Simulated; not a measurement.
## A breaking trace: O, between Ag (111) faces with pyramids

Aim: conductance and force as the electrodes are drawn apart.

Main program and level: unnamed code; DFT PBE, plane waves, PAW; relaxation of a junction, electrodes held but for their tips, in the first sound run; inputs show where later runs differ.

Report form: the programs' logs are mostly left out.

In doubt: warnings of the run leave room for a lower electronic state (step 4), so energies may not be the lowest and differences between runs may mislead.

## (1) Set-up

The cell holds 63 atoms: 62 Ag and 1 O. Its edges and angles: a = 8.803 Å, b = 8.803 Å, c = 25.238 Å, α = 90.0°, β = 90.0°, γ = 60.0°. Electrodes: Ag (111) 3x3 face with a four-atom pyramid; the apex atoms were set 4.009 Å apart. Regions: lower lead, 31 atoms (31 Ag); bridge, 1 atom (1 O); upper lead, 31 atoms (31 Ag). The structure is stacked along c, and the current runs across the ab planes.

## (2) Relaxation of the scattering region, displacement 0 Å

The bridge and the electrodes' tips relax, while 54 atoms stay at the lead's spacing, so that the ends still repeat as a lead.

Input file input.yaml:

```yaml
crystal:
  lattice:
    - [8.8034794258, 0.0, 0.0]
    - [4.4017397129, 7.6240368244, 0.0]
    - [0.0, 0.0, 25.2375920478]
  atoms:
    - { symbol: Ag, position: [0.722222222, 0.722222222, 0.0] }
    - { symbol: Ag, position: [0.722222222, 0.055555556, 0.0] }
    - { symbol: Ag, position: [0.722222222, 0.388888889, 0.0] }
    - { symbol: Ag, position: [0.055555556, 0.722222222, 0.0] }
    - { symbol: Ag, position: [0.055555556, 0.055555556, 0.0] }
    - { symbol: Ag, position: [0.055555556, 0.388888889, 0.0] }
    - { symbol: Ag, position: [0.388888889, 0.722222222, 0.0] }
    - { symbol: Ag, position: [0.388888889, 0.055555556, 0.0] }
[... 51 atom lines left out ...]
    - { symbol: Ag, position: [0.944444444, 0.277777778, 0.905062115] }
    - { symbol: Ag, position: [0.277777778, 0.611111111, 0.905062115] }
    - { symbol: Ag, position: [0.277777778, 0.944444444, 0.905062115] }
    - { symbol: Ag, position: [0.277777778, 0.277777778, 0.905062115] }
magnetization:
  spin_polarized: true
kpoints:
  mp_grid: { grid: [2, 2, 1] }
scf:
  occupations: { method: fermi_dirac, width: 0.1 }
hamiltonian:
  xc: pbe
relax:
  constraints:
    - { sites: [0, 1, 2, 3, 4, 5, 6, 7, 8, 9, 10, 11, 12, 13, 14, 15, 16, 17, 18, 19, 20, 21, 22, 23, 24, 25, 26, 36, 37, 38, 39, 40, 41, 42, 43, 44, 45, 46, 47, 48, 49, 50, 51, 52, 53, 54, 55, 56, 57, 58, 59, 60, 61, 62] }
  f_tol: 0.05
  max_steps: 45
```

Started as:

```console
$ dft run input.yaml --threads 16 --pin off --max-ram 61440MiB --backend cuda --events-out ev --progress --plain --runs-dir out --max-vram 78GiB
```

Run time: 6.6 s. Hardware: 1 × NVIDIA GB200 with 16 threads of Arm Neoverse V2, shared host; peak memory 1.8 GiB; 21 s of CPU time.

The steps of the relaxation:

```
step  energy less that of the first step (eV)  largest force component (eV/Å)
   1                                   0.0000                          0.2898
   2                                  -0.0979                          0.0977
   3                                  -0.1048                          0.0108
```

The run keeps the 12 symmetry operations that it works with, so distortions that break them were not tested.

The atoms that moved most (Å):

```
atom      dx      dy      dz  length
Ag28   0.038   0.022  -0.077   0.088
Ag29  -0.038   0.022  -0.077   0.088
Ag30   0.000  -0.044  -0.077   0.088
Ag36   0.000   0.044   0.077   0.088
Ag35   0.038  -0.022   0.077   0.088
Ag34  -0.038  -0.022   0.077   0.088
Ag31   0.000   0.000  -0.006   0.006
Ag33   0.000   0.000   0.006   0.006
```

This step gave:

```yaml
energy_at_zero_smearing: -471168.0616 eV
```

The largest force component on a free atom ends at 0.011 eV/Å, under the limit of 0.05. The apex atoms end 4.02 Å apart, and their nearest bridge atoms lie at 2.01 Å (Ag–O) and 2.01 Å (Ag–O).

## (3) The open system, displacement 0 Å, spin none

This step: DFT PBE, plane waves, PAW; transmission of a junction between electrodes.

The cell is now read as a scatterer between two semi-infinite leads, named by two sites one period apart. The scattering states in its self-consistent potential are matched to the leads' states at each energy. A mesh across the current samples the surface zone of the faces.

Input file input.yaml:

```yaml
crystal:
  lattice:
    - [8.8034794258, 0.0, 0.0]
    - [4.4017397129, 7.6240368244, 0.0]
    - [0.0, 0.0, 25.2375920478]
  atoms:
    - { symbol: Ag, position: [0.722222222, 0.722222222, -2.0e-10] }
    - { symbol: Ag, position: [0.722222222, 0.055555556, -2.0e-10] }
    - { symbol: Ag, position: [0.722222222, 0.388888889, -2.0e-10] }
    - { symbol: Ag, position: [0.055555556, 0.722222222, -2.0e-10] }
    - { symbol: Ag, position: [0.0555555557, 0.0555555557, -2.0e-10] }
    - { symbol: Ag, position: [0.0555555557, 0.3888888887, -2.0e-10] }
    - { symbol: Ag, position: [0.388888889, 0.722222222, -2.0e-10] }
    - { symbol: Ag, position: [0.3888888887, 0.0555555557, -2.0e-10] }
[... 51 atom lines left out ...]
    - { symbol: Ag, position: [0.944444444, 0.277777778, 0.9050621148] }
    - { symbol: Ag, position: [0.277777778, 0.611111111, 0.9050621148] }
    - { symbol: Ag, position: [0.277777778, 0.944444444, 0.9050621148] }
    - { symbol: Ag, position: [0.277777778, 0.277777778, 0.9050621148] }
kpoints:
  mp_grid: { grid: [4, 4, 1] }
scf:
  occupations: { method: fermi_dirac, width: 0.1 }
hamiltonian:
  xc: pbe
output:
  transmission:
    leads: [[54, 0]]
    e_range: [-0.42, 0.42]
    de: 0.035
    kmesh: [4, 4]
  write_potential: true
  write_density: true
  volumetric_format: npy
```

Run time: 49 s. Hardware: 1 × NVIDIA GB200 with 16 threads; peak memory 6.3 GiB.

This step gave:

```
energy at zero smearing                                      : -471169.6884 eV
transmission at the energy nearest the Fermi level, one spin : 0.3397
step of the lead's Hamiltonian                               : 30.7 meV
conductance of the junction                                  : 0.3416 G₀
conductance of the bulk lead, a 3×3 cell, mean over the mesh : 7.677 G₀
channels of the bulk lead, one spin, mean over the mesh      : 7.688
```

The transmission, one spin by energy, zero at the Fermi level:

```
energy (eV)  transmission, one spin
     -0.420                    2.29
     -0.385                    1.68
     -0.350                    1.20
     -0.315                   0.699
     -0.280                   0.541
     -0.245                   0.457
     -0.210                   0.405
     -0.175                   0.370
     -0.140                   0.348
     -0.105                   0.332
     -0.070                   0.341
     -0.035                   0.367
      0.000                   0.340
      0.035                   0.329
      0.070                   0.326
      0.105                   0.328
      0.140                   0.332
      0.175                   0.338
      0.210                   0.330
      0.245                   0.296
      0.280                   0.452
      0.315                   0.581
      0.350                   0.573
      0.385                   0.564
      0.420                   0.535
```

Table of open channels of the lead, one spin by energy, zero at the Fermi level:

energy (eV), open channels of the lead, one spin and a bar from the least value:
```
   -0.420       6.81 
   -0.385       7.56 ##########################
   -0.350       7.19 #############
   -0.315       7.56 ##########################
   -0.280       7.56 ##########################
   -0.245       7.69 ##############################
   -0.210       7.69 ##############################
   -0.175       7.69 ##############################
   -0.140       7.69 ##############################
   -0.105       7.69 ##############################
   -0.070       7.69 ##############################
   -0.035       7.69 ##############################
    0.000       7.69 ##############################
    0.035       7.69 ##############################
    0.070       7.69 ##############################
    0.105       7.69 ##############################
    0.140       7.69 ##############################
    0.175       7.69 ##############################
    0.210       7.69 ##############################
    0.245       7.69 ##############################
    0.280       7.31 #################
    0.315       7.31 #################
    0.350       7.31 #################
    0.385       7.31 #################
    0.420       7.31 #################
```

The planar mean of the electrostatic potential energy, less the Fermi level oscillates, so the rows of the table below give means over windows of 2.52 Å about each position, cut where the curve ends. Its maxima inside the range that stand out by 2 % of the span (Å: eV): 1.1: 1.00, 3.6: 1.03, 6.2: 2.11, 8.4: 3.71, 10.7: 5.08, 12.1: 5.09, 14.4: 3.71, 16.7: 2.12, 19.2: 1.04, 21.6: 1.05, 24.0: 1.03. Its minima: 2.4: -12.1, 4.9: -11.7, 7.2: -1.05, 9.4: 2.97, 11.5: 4.55, 13.5: 2.97, 15.7: -1.06, 18.1: -12.0, 20.5: -12.1, 22.7: -11.7.

Table of planar mean of the electrostatic potential energy, less the Fermi level by z; means over each step:

z (Å), planar mean of the electrostatic potential energy, less the Fermi level (eV) and a bar from the least value:
```
     1.26       -5.8 
     3.78       -5.8 
     6.30       -1.3 #############
     8.82        3.0 #########################
    11.34        4.8 ##############################
    13.86        3.2 ##########################
    16.38       -0.6 ###############
    18.90       -5.7 
    21.42       -5.8 
    23.94       -5.6 #
```

By hand: the program gives 3.9433 × 10^13 S/m² over the cell's cross-section of 67.12 Å² = 6.712 × 10^-19 m², so one cell conducts 2.647 × 10^-5 S. Divided by G0 = 2e²/h = 7.748 × 10^-5 S this is 0.342 G0, a resistance of 37.8 kΩ.

The conductance is 0.342 G₀. The lead's Hamiltonian steps by 30.7 meV, which the program calls too much for a lead. The largest term of the program's error estimate is 43 %, from the k-mesh.

## (4) Relaxation of the scattering region, displacement 0.3 Å

This step: DFT PBE, plane waves, PAW; relaxation of a junction, electrodes held but for their tips.

The electrodes are moved to a displacement of 0.3 Å, starting from the last relaxed geometry, with the added length put in thirds behind each tip atom and into one gap between the tips; the free atoms then relax.

The cell differs from the one that the last finished run ended in (c 25.238 → 25.538 Å).

Input file input.yaml:

```yaml
crystal:
  lattice:
    - [8.8034794258, 0.0, 0.0]
    - [4.4017397129, 7.6240368244, 0.0]
    - [0.0, 0.0, 25.5375920478]
  atoms:
    - { symbol: Ag, position: [0.722222222, 0.722222222, 0.0] }
    - { symbol: Ag, position: [0.722222222, 0.055555556, 0.0] }
    - { symbol: Ag, position: [0.722222222, 0.388888889, 0.0] }
    - { symbol: Ag, position: [0.055555556, 0.722222222, 0.0] }
    - { symbol: Ag, position: [0.055555556, 0.055555556, 0.0] }
    - { symbol: Ag, position: [0.055555556, 0.388888889, 0.0] }
    - { symbol: Ag, position: [0.388888889, 0.722222222, 0.0] }
    - { symbol: Ag, position: [0.388888889, 0.055555556, 0.0] }
[... 51 atom lines left out ...]
    - { symbol: Ag, position: [0.944444444, 0.277777778, 0.906177387] }
    - { symbol: Ag, position: [0.277777778, 0.611111111, 0.906177387] }
    - { symbol: Ag, position: [0.277777778, 0.944444444, 0.906177387] }
    - { symbol: Ag, position: [0.277777778, 0.277777778, 0.906177387] }
magnetization:
  spin_polarized: true
kpoints:
  mp_grid: { grid: [2, 2, 1] }
scf:
  occupations: { method: fermi_dirac, width: 0.1 }
hamiltonian:
  xc: pbe
relax:
  constraints:
    - { sites: [0, 1, 2, 3, 4, 5, 6, 7, 8, 9, 10, 11, 12, 13, 14, 15, 16, 17, 18, 19, 20, 21, 22, 23, 24, 25, 26, 36, 37, 38, 39, 40, 41, 42, 43, 44, 45, 46, 47, 48, 49, 50, 51, 52, 53, 54, 55, 56, 57, 58, 59, 60, 61, 62] }
  f_tol: 0.05
  max_steps: 45
```

Elapsed: 33 s, on 1 × NVIDIA GB200 with 16 threads; peak memory 4.7 GiB.

Relaxation path:

```
step  energy less that of the first step (eV)  largest force component (eV/Å)
   1                                   0.0000                          0.6192
   2                                  -0.0224                          0.3733
   3                                  -0.0287                          0.0527
   4                                  -0.0289                          0.0023
```

Forces are held to the 6 operations that the run works with; a distortion that breaks them can't arise in this run.

The atoms that moved most (Å):

```
atom      dx      dy      dz  length
 O32   0.000   0.000   0.050   0.050
Ag36   0.000   0.015  -0.028   0.032
Ag35   0.013  -0.008  -0.028   0.032
Ag34  -0.013  -0.008  -0.028   0.032
Ag30   0.000  -0.015   0.028   0.032
Ag29  -0.013   0.008   0.028   0.032
Ag28   0.013   0.008   0.028   0.032
Ag33   0.000   0.000  -0.021   0.021
```

By hand: the energy changes by +0.2271 eV over 0.30 Å, a mean force of 0.757 eV/Å × 1.602 = 1.21 nN, on the relaxations' thin mesh.

The largest force component on a free atom ends at 0.002 eV/Å, under the limit of 0.05. The apex atoms end 4.08 Å apart, and their nearest bridge atoms lie at 2.04 Å (Ag–O) and 2.04 Å (Ag–O).

## (5) Transmission between the leads, displacement 0.3 Å

This step: DFT PBE, plane waves, PAW; transmission of a junction between electrodes.

The transmission is computed for this geometry in the same way.

Input file input.yaml:

```yaml
crystal:
  lattice:
    - [8.8034794258, 0.0, 0.0]
    - [4.4017397129, 7.6240368244, 0.0]
    - [0.0, 0.0, 25.5375920478]
  atoms:
    - { symbol: Ag, position: [0.722222222, 0.722222222, 0.0] }
    - { symbol: Ag, position: [0.722222222, 0.055555556, 0.0] }
    - { symbol: Ag, position: [0.722222222, 0.388888889, 0.0] }
    - { symbol: Ag, position: [0.055555556, 0.722222222, 0.0] }
    - { symbol: Ag, position: [0.0555555557, 0.0555555557, 0.0] }
    - { symbol: Ag, position: [0.0555555557, 0.3888888887, 0.0] }
    - { symbol: Ag, position: [0.388888889, 0.722222222, 0.0] }
    - { symbol: Ag, position: [0.3888888887, 0.0555555557, 0.0] }
[... 51 atom lines left out ...]
    - { symbol: Ag, position: [0.944444444, 0.277777778, 0.906177387] }
    - { symbol: Ag, position: [0.277777778, 0.611111111, 0.906177387] }
    - { symbol: Ag, position: [0.277777778, 0.944444444, 0.906177387] }
    - { symbol: Ag, position: [0.277777778, 0.277777778, 0.906177387] }
kpoints:
  mp_grid: { grid: [4, 4, 1] }
scf:
  occupations: { method: fermi_dirac, width: 0.1 }
hamiltonian:
  xc: pbe
output:
  transmission:
    leads: [[54, 0]]
    e_range: [-0.42, 0.42]
    de: 0.035
    kmesh: [4, 4]
  write_potential: true
  write_density: true
  volumetric_format: npy
```

It took 3.4 min on 1 × NVIDIA GB200 with 16 threads; peak memory 11 GiB; 38 min of CPU time.

This step gave:

| Item | Value |
| --- | --- |
| energy at zero smearing | -471169.4650 eV |
| transmission at the energy nearest the Fermi level, one spin | 0.3041 |
| step of the lead's Hamiltonian | 30.6 meV |
| conductance of the junction | 0.3108 G₀ |
| conductance of the bulk lead, a 3×3 cell, mean over the mesh | 7.678 G₀ |

Table of transmission, one spin by energy, zero at the Fermi level:

```
energy (eV)  transmission, one spin
     -0.420                   0.800
     -0.385                    1.57
     -0.350                    2.18
     -0.315                    1.23
     -0.280                   0.724
     -0.245                   0.516
     -0.210                   0.416
     -0.175                   0.362
     -0.140                    0.33
     -0.105                   0.309
     -0.070                   0.329
     -0.035                   0.328
      0.000                   0.304
      0.035                   0.299
      0.070                   0.300
      0.105                   0.308
      0.140                   0.318
      0.175                   0.324
      0.210                   0.313
      0.245                   0.276
      0.280                   0.500
      0.315                   0.551
      0.350                   0.547
      0.385                   0.531
      0.420                   0.483
```

The conductance is 0.311 G₀. The conductance is 0.91 times that of the last run that gave one. The lead's Hamiltonian steps by 30.6 meV, which the program calls too much for a lead. The largest term of the program's error estimate is 34 %, from the k-mesh.

## (6) Relaxation of the scattering region, displacement 0.6 Å

This step: DFT PBE, plane waves, PAW; relaxation of a junction, electrodes held but for their tips.

The electrodes are moved to a displacement of 0.6 Å, starting from the last relaxed geometry, with the added length put in thirds behind each tip atom and into one gap between the tips; the free atoms then relax.

The cell differs from the one that the last finished run ended in (c 25.538 → 25.838 Å).

Input file input.yaml:

```yaml
crystal:
  lattice:
    - [8.8034794258, 0.0, 0.0]
    - [4.4017397129, 7.6240368244, 0.0]
    - [0.0, 0.0, 25.8375920478]
  atoms:
    - { symbol: Ag, position: [0.722222222, 0.722222222, 0.0] }
    - { symbol: Ag, position: [0.722222222, 0.055555556, 0.0] }
    - { symbol: Ag, position: [0.722222222, 0.388888889, 0.0] }
    - { symbol: Ag, position: [0.055555556, 0.722222222, 0.0] }
    - { symbol: Ag, position: [0.055555556, 0.055555556, 0.0] }
    - { symbol: Ag, position: [0.055555556, 0.388888889, 0.0] }
    - { symbol: Ag, position: [0.388888889, 0.722222222, 0.0] }
    - { symbol: Ag, position: [0.388888889, 0.055555556, 0.0] }
[... 51 atom lines left out ...]
    - { symbol: Ag, position: [0.944444444, 0.277777778, 0.90726676] }
    - { symbol: Ag, position: [0.277777778, 0.611111111, 0.90726676] }
    - { symbol: Ag, position: [0.277777778, 0.944444444, 0.90726676] }
    - { symbol: Ag, position: [0.277777778, 0.277777778, 0.90726676] }
magnetization:
  spin_polarized: true
kpoints:
  mp_grid: { grid: [2, 2, 1] }
scf:
  occupations: { method: fermi_dirac, width: 0.1 }
hamiltonian:
  xc: pbe
relax:
  constraints:
    - { sites: [0, 1, 2, 3, 4, 5, 6, 7, 8, 9, 10, 11, 12, 13, 14, 15, 16, 17, 18, 19, 20, 21, 22, 23, 24, 25, 26, 36, 37, 38, 39, 40, 41, 42, 43, 44, 45, 46, 47, 48, 49, 50, 51, 52, 53, 54, 55, 56, 57, 58, 59, 60, 61, 62] }
  f_tol: 0.05
  max_steps: 45
```

Run time: 12 s. Hardware: 1 × NVIDIA GB200 with 16 threads; peak memory 1.7 GiB; 40 s of CPU time.

Step by step:

```
step  energy less that of the first step (eV)  largest force component (eV/Å)
   1                                   0.0000                          0.5108
   2                                  -0.0143                          0.3250
   3                                  -0.0197                          0.0411
   4                                  -0.0197                          0.0412
```

Forces are held to the 6 operations that the run works with; a distortion that breaks them can't arise in this run.

The atoms that moved most (Å):

```
atom      dx      dy      dz  length
 O32   0.000   0.000   0.046   0.046
Ag34  -0.009  -0.005  -0.024   0.026
Ag35   0.009  -0.005  -0.024   0.026
Ag36   0.000   0.010  -0.024   0.026
Ag28   0.008   0.005   0.024   0.026
Ag29  -0.008   0.005   0.024   0.026
Ag30   0.000  -0.010   0.024   0.026
Ag33   0.000   0.000  -0.026   0.026
```

The largest force component on a free atom ends at 0.041 eV/Å, under the limit of 0.05. The apex atoms end 4.14 Å apart, and their nearest bridge atoms lie at 2.07 Å (Ag–O) and 2.07 Å (Ag–O).

(Part 1 of 2 ends here.)

[Logs are printed without paths, hosts, clocks, repeated set-up lines and the standing remarks that a program may print on its own settings, such as how far it seeks lower states.]

[Hosts, paths, dates, database ids (printed as entryN), source tags and the programs' standing remarks are cut or masked in the printed files.]
